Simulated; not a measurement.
Two G0W0 runs on SbAs (honeycomb monolayer).

The cell holds 2 atoms: 1 As and 1 Sb. Cell: a = 3.831 Å, b = 3.831 Å, c = 26.200 Å, α = 90.0°, β = 90.0°, γ = 120.0°. Vacuum lies along c.

```xyz
2
Lattice="3.8314 0.0000 0.0000 -1.9157 3.3181 0.0000 0.0000 0.0000 26.2000" Properties=species:S:1:pos:R:3
As    0.0000    2.2120   13.8574
Sb    1.9157    1.1060   12.3426
```

The structure was relaxed with PBE-D3(BJ). The runs that relaxed it are not among those shown. Spin-orbit coupling is left out unless a run names it.

The first (start PBE, 6×6×1 mesh, 396 empty bands, screening to 65 eV, PAW set soft_1 files; 4 threads of Arm Neoverse N1, shared host) gave, on its mesh: starting gap 1.43 eV, G0W0 gap 2.19 eV, mean of 1 + 4πα/V (set by the cell height) 3.06, 4.9 min.

The second gave: starting gap 1.43 eV, G0W0 gap 2.02 eV, mean of 1 + 4πα/V (set by the cell height) 3.15, 64 s.

Q: What was changed in the input? Choose among start, files, mesh, bands and cutoff, frequency model or another key.

Changed: empty bands from 396 to 163 and screening cutoff (eV) from 65.0 to 36. The starting gap stayed, which rules out the functional and points to the GW step. Other changes could give like numbers; this is the one that was made.

Limits: not at the basis limit; coarse mesh for a sheet; no spin-orbit coupling.

[Paths, hosts, dates, memory and timing lines, banners, echoed tables and standing remarks are left out of the program output.]

[Logs are printed without paths, hosts, clocks, repeated set-up lines and the standing remarks that a program may print on its own settings, such as how far it seeks lower states.]

[Runs of the session that timed out or met a known fault of the program may be left out.]

[Cells called generated may have been cut or substituted from an entry of the Crystallography Open Database or the Materials Project.]

[Hosts, paths, dates, database ids (printed as entryN), source tags and the programs' standing remarks are cut or masked in the printed files.]
